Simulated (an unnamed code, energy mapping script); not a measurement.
# CrSe2 in the CdI2 structure: J from the energies of magnetic orders, part 2 of 3

Wanted: the magnetic order of CrSe2 in the CdI2 structure, its couplings and an estimate of its ordering temperature, by LDA+U (0.7 eV).

LDA with U = 0.7 eV on Cr d, ortho-atomic projectors; plane waves, U on orthogonalised atomic orbitals unless named otherwise, collinear spin, no spin–orbit coupling.

So far. Step 4 (Run 1 (parallel; cell A, 6 atoms)): The run ends ferromagnetic.

### Step 5. Compensated +− start in cell A (6 atoms)

This order reverses 4 of the 6 neighbours at 3.53 Å, 0 of the 2 neighbours at 5.31 Å and 4 of the 6 neighbours at 6.11 Å, counted for an average magnetic atom.

input.yaml reads:

```yaml
crystal:
  lattice:
    - [-3.527382759, 0.0, 0.0]
    - [0.0, 0.0, -5.305672974]
    - [1.0e-09, -6.109606158, 0.0]
  atoms:
    - { symbol: Cr, position: [0.5, 0.0, 0.5], spin: 3.0 }
    - { symbol: Cr, position: [0.0, 0.0, 0.0], spin: -3.0 }
    - { symbol: Se, position: [0.500000001, 0.730695978, 0.166666666] }
    - { symbol: Se, position: [0.0, 0.730695978, 0.666666666] }
    - { symbol: Se, position: [0.0, 0.269304022, 0.333333334] }
    - { symbol: Se, position: [0.499999999, 0.269304022, 0.833333334] }
magnetization:
  spin_polarized: true
kpoints:
  mp_grid: { grid: [9, 6, 5] }
hamiltonian:
  xc: lda
  hubbard:
    sites:
      - { species: Cr, l: d, u_eff: 0.7 }
      - { site: 0, l: d, u_eff: 0.7, starting_ns: [{ spin: up, occupation_matrix: cr1_major }, { spin: down, occupation_matrix: cr1_minor }] }
      - { site: 1, l: d, u_eff: 0.7, starting_ns: [{ spin: up, occupation_matrix: cr1_minor }, { spin: down, occupation_matrix: cr1_major }] }
    projectors: ortho-atomic
    occupation_matrices:
      cr1_major:
        matrix:
          - [0.917, 0.0, 0.0, 0.0, 0.0]
          - [0.0, 0.664, 0.0, 0.0, -0.143]
          - [0.0, 0.0, 0.664, -0.143, 0.0]
          - [0.0, 0.0, -0.143, 0.803, 0.0]
          - [0.0, -0.143, 0.0, 0.0, 0.803]
      cr1_minor:
        matrix:
          - [0.126, 0.0, 0.0, 0.0, 0.0]
          - [0.0, 0.286, 0.0, 0.0, 0.104]
          - [0.0, 0.0, 0.286, 0.104, 0.0]
          - [0.0, 0.0, 0.104, 0.204, 0.0]
          - [0.0, 0.104, 0.0, 0.0, 0.204]
scf:
  occupations: { method: fermi_dirac, width: 0.05 }
output:
  eigenvalues: true
  write_density: true
  write_potential: true
  elf: true
  volumetric_format: npy
```

Command:

```bash
$ dft run input.yaml --threads 4 --pin off --max-ram 8192MiB --backend cpu --events-out ev --progress --plain --runs-dir out
```

Numbers of over 12 decimals in the logs are rounded to 6 here.

Output:

```text
[...]
Crystal: 6 atoms, lattice volume = 114.342 Å³
Basis set: ecut = 420 eV, 2223 PW (Γ)
Bands: 59, of which v1, the nominal top of the filled ones, is band 46 counted from 1 (45 counted from 0)
Symmetry: 4 space group operations
[...]
k-points: 80 of 270
[...]
Starting moments: Σ|m| = 6 μB on 2 of 6 sites
Starting magnetic order: antiferromagnet; a translation exchanges its spin sublattices: spin-degenerate at every k-point
[...]
the translation (0.5, 0, 0.5) carries every atom to within crystal.symmetry.tolerance of an atom of its element with the starting moment reversed, but both spin channels are solved: the dense FFT box has an odd point count along it
SCF iter   1: F=—  HF=-28180.777651 eV  |F-HF|=—  |Δ(HF+E_count)|=         —  Δρ=3.85e-2 (↑3.85e-2 ↓3.85e-2)  dr2=3.79e0  dr2_m=9.89e-1  M=-0.000 μB ∫|m|=5.699 μB  β_m=0.30  ethr=3.10e-3  ⟨swp⟩=5.3  Hψ=30296  notcnv=0  defer=101
[...]
SCF iter  18: F=-28180.038126 eV  HF=-28180.038126 eV  |F-HF|=3.33e-8  |Δ(HF+E_count)|=   1.35e-8  Δρ=2.73e-6 (↑1.89e-6 ↓2.73e-6)  dr2=3.93e-8  dr2_m=8.46e-10  M=-0.000 μB ∫|m|=5.746 μB  ethr=1.09e-10  ⟨swp⟩=7.3  Hψ=29234  notcnv=0
SCF 1 converged in 18 iterations: F = -28180.038126 eV  dr2 = 3.93e-8
[...]
SCF converged after 18 iterations
Magnetization: -0.0000 μB (46.0000 up, 46.0000 down)
Absolute magnetization: 5.7441 μB (∫|ρ↑−ρ↓|, with the PAW one-centre terms)
[...]
Per-site moments (μB) at R_I (Å): [(2.410400, 1.026210), (-2.410409, 1.026210), (0.032924, 1.026210), (-0.032925, 1.026210), (-0.032925, 1.026210), (0.032924, 1.026210)]
Free energy (F): -28180.038126 eV
[...]
Internal energy: -28180.001207 eV  (E = F + TS)
E sigma→0 (E₀):  -28180.019666 eV
Entropy (-TS):   -0.036919 eV (-6.153 meV/atom)
Fermi energy:    10.801888 eV
[...]
--- Specified on-site occupations, and those of the state reported ---
  electrons in the specified blocks: 9.9140 specified, 9.9196 found
[...]
--- Band table (eV; the first three rows and the last of 160) ---
  k-point 0 ↑: bands = [... 42 lower, 10.0214, 10.0285, 11.4318, 11.4405, 11.9446, 12.1340, 12.2790, 12.4159, ... 9 higher]
  k-point 1 ↑: bands = [... 42 lower, 9.8816, 9.9936, 10.8021, 11.1232, 11.8038, 11.9634, 12.4294, 12.7152, ... 9 higher]
  k-point 2 ↑: bands = [... 42 lower, 9.9610, 9.9709, 10.5037, 10.7648, 10.9675, 11.9566, 12.7313, 12.9416, ... 9 higher]
  k-point 79 ↓: bands = [... 42 lower, 9.7699, 9.8945, 10.1099, 10.1979, 10.4011, 12.0753, 12.3519, 12.8518, ... 9 higher]
Occupation matrices written to <dir>
```

The job ended after 29 s (4 threads of Arm Neoverse V2, shared host; peak memory 1.1 GiB).

Spin moment in the sphere by atom:

```
atom  spin moment in the sphere (μB)
 Cr1                            2.41
 Cr2                           -2.41
 Se3                            0.03
 Se4                           -0.03
 Se5                           -0.03
 Se6                            0.03
```

The run ends antiferromagnetic, 65.66 meV a magnetic atom above the parallel order of its cell (energies taken at zero occupation width, not the printed F).

Spin density in the bc plane at fractional x = 0.000, with atoms of Cr and Se within 0.2 Å of it.

Values in e/Å³, 17 rows by 15 columns, each cell a mean:
```
-2.4 -1.2 -0.3 -0.1  0.0  0.0  0.0  0.0  0.0  0.0  0.0  0.0 -0.1 -0.5 -1.6
-0.8 -0.5 -0.1  0.0  0.0  0.0  0.0  0.0  0.0  0.0  0.0  0.0  0.0 -0.1 -0.3
-0.2 -0.1 -0.1  0.0  0.0  0.0  0.0  0.0  0.0  0.0  0.0  0.0  0.0  0.0 -0.1
 0.0  0.0  0.0  0.0  0.0  0.0  0.0  0.0  0.0  0.0  0.0  0.0  0.0  0.0  0.0
 0.0  0.0  0.0  0.0  0.0  0.0  0.0  0.0  0.0  0.0  0.0  0.0  0.0  0.0  0.0
 0.0  0.0  0.0  0.0  0.0  0.0  0.0  0.0  0.0  0.0  0.0  0.0  0.0  0.0  0.0
 0.0  0.0  0.0  0.0  0.0  0.0  0.0  0.0  0.0  0.0  0.0  0.0  0.0  0.0  0.0
 0.0  0.0  0.0  0.0  0.0  0.0  0.0  0.0  0.0  0.0  0.0  0.0  0.0  0.0  0.0
 0.0  0.0  0.0  0.0  0.0  0.0  0.0  0.0  0.0  0.0  0.0  0.0  0.0  0.0  0.0
 0.0  0.0  0.0  0.0  0.0  0.0  0.0  0.0  0.0  0.0  0.0  0.0  0.0  0.0  0.0
 0.0  0.0  0.0  0.0  0.0  0.0  0.0  0.0  0.0  0.0  0.0  0.0  0.0  0.0  0.0
 0.0  0.0  0.0  0.0  0.0  0.0  0.0  0.0  0.0  0.0  0.0  0.0  0.0  0.0  0.0
 0.0  0.0  0.0  0.0  0.0  0.0  0.0  0.0  0.0  0.0  0.0  0.0  0.0  0.0  0.0
-0.1  0.0  0.0  0.0  0.0  0.0  0.0  0.0  0.0  0.0  0.0  0.0  0.0  0.0 -0.1
-0.3 -0.1  0.0  0.0  0.0  0.0  0.0  0.0  0.0  0.0  0.0  0.0  0.0 -0.1 -0.4
-1.4 -0.5 -0.2  0.0  0.0  0.0  0.0  0.0  0.0  0.0  0.0  0.0 -0.1 -0.4 -1.2
-3.4 -1.6 -0.5 -0.1  0.0  0.0  0.0  0.0  0.0  0.0  0.0  0.0 -0.2 -0.8 -2.4
```
Columns run along b (5.3 Å), rows up along c (6.1 Å). Atoms in or near the plane, at fractional coordinates: Cr at (0.00, 0.00), Se at (0.73, 0.67), Se at (0.27, 0.33).

ELF in the bc plane at fractional x = 0.000, with atoms of Cr and Se within 0.2 Å of it. It is the smooth field of the valence electrons, not physical close to the nuclei.

Ten even steps from '0' (0.02) to '9' (0.93), each cell a mean:
```
973110000011158
541110001345324
111110014678742
111100037887874
200000158854675
200000158831475
211110148864675
224554225887764
246777522466642
367768851122211
466326873000001
466326873000001
367768862000001
147888730001111
323665310011113
852232000011137
983110000011169
```
Columns run along b (5.3 Å), rows up along c (6.1 Å). Atoms in or near the plane, at fractional coordinates: Cr at (0.00, 0.00), Se at (0.73, 0.67), Se at (0.27, 0.33).

### Step 6. Parallel start in cell B (6 atoms)

The parallel order again, as the reference for this cell.

This run holds the same structure in another cell (b 5.306 → 3.527 Å, c 6.110 → 10.611 Å, γ 90.0 → 120.0°).

input.yaml reads:

```yaml
crystal:
  lattice:
    - [3.527382759, 0.0, 0.0]
    - [-1.76369138, 3.054803079, 0.0]
    - [0.0, 0.0, 10.611345948]
  atoms:
    - { symbol: Cr, position: [0.0, 0.0, 0.0], spin: 3.0 }
    - { symbol: Cr, position: [0.0, 0.0, 0.5], spin: 3.0 }
    - { symbol: Se, position: [0.333333333, 0.666666667, 0.134652011] }
    - { symbol: Se, position: [0.333333333, 0.666666667, 0.634652011] }
    - { symbol: Se, position: [0.666666667, 0.333333333, 0.365347989] }
    - { symbol: Se, position: [0.666666667, 0.333333333, 0.865347989] }
magnetization:
  spin_polarized: true
kpoints:
  mp_grid: { grid: [10, 10, 3] }
hamiltonian:
  xc: lda
  hubbard:
    sites:
      - { species: Cr, l: d, u_eff: 0.7 }
      - { site: 0, l: d, u_eff: 0.7, starting_ns: [{ spin: up, occupation_matrix: cr1_major }, { spin: down, occupation_matrix: cr1_minor }] }
      - { site: 1, l: d, u_eff: 0.7, starting_ns: [{ spin: up, occupation_matrix: cr1_major }, { spin: down, occupation_matrix: cr1_minor }] }
    projectors: ortho-atomic
    occupation_matrices:
      cr1_major:
        matrix:
          - [0.917, 0.0, 0.0, 0.0, 0.0]
          - [0.0, 0.664, 0.0, 0.0, -0.143]
          - [0.0, 0.0, 0.664, -0.143, 0.0]
          - [0.0, 0.0, -0.143, 0.803, 0.0]
          - [0.0, -0.143, 0.0, 0.0, 0.803]
      cr1_minor:
        matrix:
          - [0.126, 0.0, 0.0, 0.0, 0.0]
          - [0.0, 0.286, 0.0, 0.0, 0.104]
          - [0.0, 0.0, 0.286, 0.104, 0.0]
          - [0.0, 0.0, 0.104, 0.204, 0.0]
          - [0.0, 0.104, 0.0, 0.0, 0.204]
scf:
  occupations: { method: fermi_dirac, width: 0.05 }
output:
  eigenvalues: true
```

Output:

```text
[...]
Crystal: 6 atoms, lattice volume = 114.342 Å³
Basis set: ecut = 420 eV, 2237 PW (Γ)
Bands: 59, of which v1, the nominal top of the filled ones, is band 46 counted from 1 (45 counted from 0)
Symmetry: 24 space group operations
[...]
k-points: 36 of 300
[...]
Starting moments: Σ|m| = 6 μB on 2 of 6 sites
[...]
k-point 1 ↑: bands = [... 42 lower, 9.5048, 9.7825, 10.9932, 11.0504, 11.0504, 11.3232, 11.3232, 11.7951, ... 9 higher]
  k-point 2 ↑: bands = [... 42 lower, 9.4000, 9.8059, 10.0410, 10.9296, 11.0389, 11.3343, 11.5780, 11.8146, ... 9 higher]
  k-point 35 ↓: bands = [... 42 lower, 9.1560, 9.3566, 12.5720, 12.5747, 12.8247, 12.9010, 12.9765, 13.0978, ... 9 higher]
Occupation matrices written to <dir>
[key lines of the parts left out:]
SCF converged after 14 iterations
Magnetization: 4.5386 μB (48.2693 up, 43.7307 down)
Free energy (F): -28180.163365 eV
Fermi energy:    10.761788 eV
```

Elapsed: 9.7 s, on 4 threads; peak memory 0.72 GiB; 38 s of CPU time.

The run ends ferromagnetic. For each magnetic atom its energy differs from the parallel run of the first cell by -0.33 meV, an error that one common reference would have brought in.

### Step 7. Run 4 (compensated +−; cell B, 6 atoms)

This order reverses 0 of the 6 neighbours at 3.53 Å, 2 of the 2 neighbours at 5.31 Å and 0 of the 6 neighbours at 6.11 Å, counted for an average magnetic atom.

Edit input.yaml of step 6 so:

```diff
@@ -7,3 +7,3 @@
     - { symbol: Cr, position: [0.0, 0.0, 0.0], spin: 3.0 }
-    - { symbol: Cr, position: [0.0, 0.0, 0.5], spin: 3.0 }
+    - { symbol: Cr, position: [0.0, 0.0, 0.5], spin: -3.0 }
     - { symbol: Se, position: [0.333333333, 0.666666667, 0.134652011] }
@@ -22,3 +22,3 @@
       - { site: 0, l: d, u_eff: 0.7, starting_ns: [{ spin: up, occupation_matrix: cr1_major }, { spin: down, occupation_matrix: cr1_minor }] }
-      - { site: 1, l: d, u_eff: 0.7, starting_ns: [{ spin: up, occupation_matrix: cr1_major }, { spin: down, occupation_matrix: cr1_minor }] }
+      - { site: 1, l: d, u_eff: 0.7, starting_ns: [{ spin: up, occupation_matrix: cr1_minor }, { spin: down, occupation_matrix: cr1_major }] }
     projectors: ortho-atomic
```

Output:

```text
[...]
Crystal: 6 atoms, lattice volume = 114.342 Å³
Basis set: ecut = 420 eV, 2237 PW (Γ)
Bands: 59, of which v1, the nominal top of the filled ones, is band 46 counted from 1 (45 counted from 0)
Symmetry: 12 space group operations
[...]
k-points: 36 of 300
[...]
Starting moments: Σ|m| = 6 μB on 2 of 6 sites
[...]
k-point 1 ↑: bands = [... 42 lower, 10.9855, 10.9855, 11.2846, 11.2846, 11.6083, 12.1179, 12.1179, 12.7952, ... 9 higher]
  k-point 2 ↑: bands = [... 42 lower, 10.3456, 10.6568, 11.1513, 11.2474, 11.8207, 12.1989, 12.4381, 12.9800, ... 9 higher]
  k-point 35 ↓: bands = [... 42 lower, 8.8579, 8.9843, 9.8497, 10.3832, 10.6719, 12.3367, 12.4734, 12.7388, ... 9 higher]
Occupation matrices written to <dir>
[key lines of the parts left out:]
SCF converged after 15 iterations
Magnetization: 0.0000 μB (46.0000 up, 46.0000 down)
Free energy (F): -28180.105484 eV
Fermi energy:    10.830072 eV
```

Run time: 5.8 s. Hardware: 4 threads; peak memory 0.72 GiB.

The run ends antiferromagnetic, 31.62 meV a magnetic atom above the parallel order of its cell (energies taken at zero occupation width, not the printed F).

### Step 8. Parallel start in cell C (6 atoms)

The parallel order again, as the reference for this cell.

This run holds the same structure in another cell (b 3.527 → 6.110 Å, c 10.611 → 6.371 Å, α 90.0 → 118.7°, β 90.0 → 106.1°, γ 120.0 → 90.0°).

input.yaml reads:

```yaml
crystal:
  lattice:
    - [-3.527382759, 0.0, 0.0]
    - [-1.0e-09, 6.109606158, 0.0]
    - [1.76369138, -3.054803079, -5.305672974]
  atoms:
    - { symbol: Cr, position: [0.0, 0.0, 0.0], spin: 3.0 }
    - { symbol: Cr, position: [0.5, 0.5, 0.0], spin: 3.0 }
    - { symbol: Se, position: [0.86534799, 0.198681322, 0.730695978] }
    - { symbol: Se, position: [0.365347989, 0.698681322, 0.730695978] }
    - { symbol: Se, position: [0.13465201, 0.801318678, 0.269304022] }
    - { symbol: Se, position: [0.634652011, 0.301318678, 0.269304022] }
magnetization:
  spin_polarized: true
kpoints:
  mp_grid: { grid: [9, 6, 9] }
hamiltonian:
  xc: lda
  hubbard:
    sites:
      - { species: Cr, l: d, u_eff: 0.7 }
      - { site: 0, l: d, u_eff: 0.7, starting_ns: [{ spin: up, occupation_matrix: cr1_major }, { spin: down, occupation_matrix: cr1_minor }] }
      - { site: 1, l: d, u_eff: 0.7, starting_ns: [{ spin: up, occupation_matrix: cr1_major }, { spin: down, occupation_matrix: cr1_minor }] }
    projectors: ortho-atomic
    occupation_matrices:
      cr1_major:
        matrix:
          - [0.917, 0.0, 0.0, 0.0, 0.0]
          - [0.0, 0.664, 0.0, 0.0, -0.143]
          - [0.0, 0.0, 0.664, -0.143, 0.0]
          - [0.0, 0.0, -0.143, 0.803, 0.0]
          - [0.0, -0.143, 0.0, 0.0, 0.803]
      cr1_minor:
        matrix:
          - [0.126, 0.0, 0.0, 0.0, 0.0]
          - [0.0, 0.286, 0.0, 0.0, 0.104]
          - [0.0, 0.0, 0.286, 0.104, 0.0]
          - [0.0, 0.0, 0.104, 0.204, 0.0]
          - [0.0, 0.104, 0.0, 0.0, 0.204]
scf:
  occupations: { method: fermi_dirac, width: 0.05 }
output:
  eigenvalues: true
```

Output:

```text
[...]
Crystal: 6 atoms, lattice volume = 114.342 Å³
Basis set: ecut = 420 eV, 2219 PW (Γ)
Bands: 59, of which v1, the nominal top of the filled ones, is band 46 counted from 1 (45 counted from 0)
Symmetry: 8 space group operations
[...]
k-points: 140 of 486
[...]
Starting moments: Σ|m| = 6 μB on 2 of 6 sites
[...]
k-point 1 ↑: bands = [... 42 lower, 9.7336, 9.8530, 10.0021, 10.1076, 10.3580, 11.4072, 11.4081, 12.0768, ... 9 higher]
  k-point 2 ↑: bands = [... 42 lower, 9.4990, 9.6621, 9.9001, 10.0018, 10.3770, 11.2256, 11.2265, 11.4853, ... 9 higher]
  k-point 139 ↓: bands = [... 42 lower, 9.8017, 9.8017, 11.7399, 11.7399, 12.8670, 12.8670, 13.1387, 13.1387, ... 9 higher]
Occupation matrices written to <dir>
[key lines of the parts left out:]
SCF converged after 14 iterations
Magnetization: 4.5580 μB (48.2790 up, 43.7210 down)
Free energy (F): -28180.160740 eV
Fermi energy:    10.765536 eV
```

The job ended after 37 s (4 threads; peak memory 1.6 GiB).

The run ends ferromagnetic. For each magnetic atom its energy differs from the parallel run of the first cell by 1.69 meV, an error that one common reference would have brought in.

### Step 9. Run 6 (compensated +−; cell C, 6 atoms)

This order reverses 4 of the 6 neighbours at 3.53 Å, 2 of the 2 neighbours at 5.31 Å and 4 of the 6 neighbours at 6.11 Å, counted for an average magnetic atom.

Edit input.yaml of step 8 so:

```diff
@@ -7,3 +7,3 @@
     - { symbol: Cr, position: [0.0, 0.0, 0.0], spin: 3.0 }
-    - { symbol: Cr, position: [0.5, 0.5, 0.0], spin: 3.0 }
+    - { symbol: Cr, position: [0.5, 0.5, 0.0], spin: -3.0 }
     - { symbol: Se, position: [0.86534799, 0.198681322, 0.730695978] }
@@ -22,3 +22,3 @@
       - { site: 0, l: d, u_eff: 0.7, starting_ns: [{ spin: up, occupation_matrix: cr1_major }, { spin: down, occupation_matrix: cr1_minor }] }
-      - { site: 1, l: d, u_eff: 0.7, starting_ns: [{ spin: up, occupation_matrix: cr1_major }, { spin: down, occupation_matrix: cr1_minor }] }
+      - { site: 1, l: d, u_eff: 0.7, starting_ns: [{ spin: up, occupation_matrix: cr1_minor }, { spin: down, occupation_matrix: cr1_major }] }
     projectors: ortho-atomic
```

Output:

```text
[...]
Crystal: 6 atoms, lattice volume = 114.342 Å³
Basis set: ecut = 420 eV, 2219 PW (Γ)
Bands: 59, of which v1, the nominal top of the filled ones, is band 46 counted from 1 (45 counted from 0)
Symmetry: 4 space group operations
[...]
k-points: 140 of 486
[...]
Starting moments: Σ|m| = 6 μB on 2 of 6 sites
[...]
k-point 1 ↑: bands = [... 42 lower, 10.0738, 10.1593, 11.3468, 11.3541, 11.7836, 12.0421, 12.0638, 12.5874, ... 9 higher]
  k-point 2 ↑: bands = [... 42 lower, 9.9422, 10.0077, 11.1449, 11.1675, 11.1722, 12.0325, 12.1264, 12.6252, ... 9 higher]
  k-point 139 ↓: bands = [... 42 lower, 9.4426, 9.5521, 10.0699, 10.3869, 10.4200, 11.9251, 12.2856, 12.9877, ... 9 higher]
Occupation matrices written to <dir>
[key lines of the parts left out:]
SCF converged after 18 iterations
Magnetization: 0.0000 μB (46.0000 up, 46.0000 down)
Free energy (F): -28180.010894 eV
Fermi energy:    10.791647 eV
```

Wall time 43 s (4 threads); peak memory 1.6 GiB.

The run ends antiferromagnetic, 77.39 meV a magnetic atom above the parallel order of its cell (energies taken at zero occupation width, not the printed F).

### Step 10. Order 7: parallel, cell D of 9 atoms

A new cell needs its own zero of energy.

input.yaml reads:

```yaml
crystal:
  lattice:
    - [0.0, 0.0, -5.305672974]
    - [-1.0e-09, 6.109606158, 0.0]
    - [5.291074139, -3.054803079, 0.0]
  atoms:
    - { symbol: Cr, position: [0.0, 0.0, 0.0], spin: 3.0 }
    - { symbol: Cr, position: [0.0, 0.333333333, 0.666666667], spin: 3.0 }
    - { symbol: Cr, position: [0.0, 0.666666667, 0.333333333], spin: 3.0 }
    - { symbol: Se, position: [0.730695978, 0.333333333, 0.0] }
    - { symbol: Se, position: [0.730695978, 0.666666667, 0.666666666] }
    - { symbol: Se, position: [0.730695978, 0.0, 0.333333333] }
    - { symbol: Se, position: [0.269304022, 0.333333333, 0.333333334] }
    - { symbol: Se, position: [0.269304022, 0.666666667, 0.0] }
    - { symbol: Se, position: [0.269304022, 0.0, 0.666666667] }
magnetization:
  spin_polarized: true
kpoints:
  mp_grid: { grid: [6, 6, 6] }
hamiltonian:
  xc: lda
  hubbard:
    sites:
      - { species: Cr, l: d, u_eff: 0.7 }
      - { site: 0, l: d, u_eff: 0.7, starting_ns: [{ spin: up, occupation_matrix: cr1_major }, { spin: down, occupation_matrix: cr1_minor }] }
      - { site: 1, l: d, u_eff: 0.7, starting_ns: [{ spin: up, occupation_matrix: cr1_major }, { spin: down, occupation_matrix: cr1_minor }] }
      - { site: 2, l: d, u_eff: 0.7, starting_ns: [{ spin: up, occupation_matrix: cr1_major }, { spin: down, occupation_matrix: cr1_minor }] }
    projectors: ortho-atomic
    occupation_matrices:
      cr1_major:
        matrix:
          - [0.917, 0.0, 0.0, 0.0, 0.0]
          - [0.0, 0.664, 0.0, 0.0, -0.143]
          - [0.0, 0.0, 0.664, -0.143, 0.0]
          - [0.0, 0.0, -0.143, 0.803, 0.0]
          - [0.0, -0.143, 0.0, 0.0, 0.803]
      cr1_minor:
        matrix:
          - [0.126, 0.0, 0.0, 0.0, 0.0]
          - [0.0, 0.286, 0.0, 0.0, 0.104]
          - [0.0, 0.0, 0.286, 0.104, 0.0]
          - [0.0, 0.0, 0.104, 0.204, 0.0]
          - [0.0, 0.104, 0.0, 0.0, 0.204]
scf:
  occupations: { method: fermi_dirac, width: 0.05 }
output:
  eigenvalues: true
```

Output:

```text
[...]
Crystal: 9 atoms, lattice volume = 171.513 Å³
Basis set: ecut = 420 eV, 3359 PW (Γ)
Bands: 89, of which v1, the nominal top of the filled ones, is band 69 counted from 1 (68 counted from 0)
Symmetry: 36 space group operations
[...]
k-points: 34 of 216
[...]
Starting moments: Σ|m| = 9 μB on 3 of 9 sites
[...]
k-point 1 ↑: bands = [... 65 lower, 9.8152, 9.8908, 9.9286, 10.3130, 10.3800, 10.9344, 11.0009, 11.1291, ... 16 higher]
  k-point 2 ↑: bands = [... 65 lower, 9.6718, 9.8576, 9.9466, 10.0949, 10.2212, 10.3201, 10.5584, 10.6273, ... 16 higher]
  k-point 33 ↓: bands = [... 65 lower, 9.9051, 11.8461, 11.8461, 11.8461, 12.9976, 12.9976, 12.9976, 13.1281, ... 16 higher]
Occupation matrices written to <dir>
[key lines of the parts left out:]
SCF converged after 15 iterations
Magnetization: 6.8552 μB (72.4276 up, 65.5724 down)
Free energy (F): -42270.240696 eV
Fermi energy:    10.770639 eV
```

It took 25 s on 4 threads; peak memory 1.2 GiB; 93 s of CPU time.

The run ends ferromagnetic. For each magnetic atom its energy differs from the parallel run of the first cell by 2.21 meV, an error that one common reference would have brought in.

(Part 2 of 3 ends here.)

[Logs and program files are shortened in this print: banners, set-up blocks, solver, clock and traceback lines can be left out without a mark of their own.]

[Logs are printed without paths, hosts, clocks, repeated set-up lines and the standing remarks that a program may print on its own settings, such as how far it seeks lower states.]

[Hosts, paths, dates, database ids (printed as entryN), source tags and the programs' standing remarks are cut or masked in the printed files.]

[Where a cell is said to come from a database of computed structures, the database is the Materials Project.]
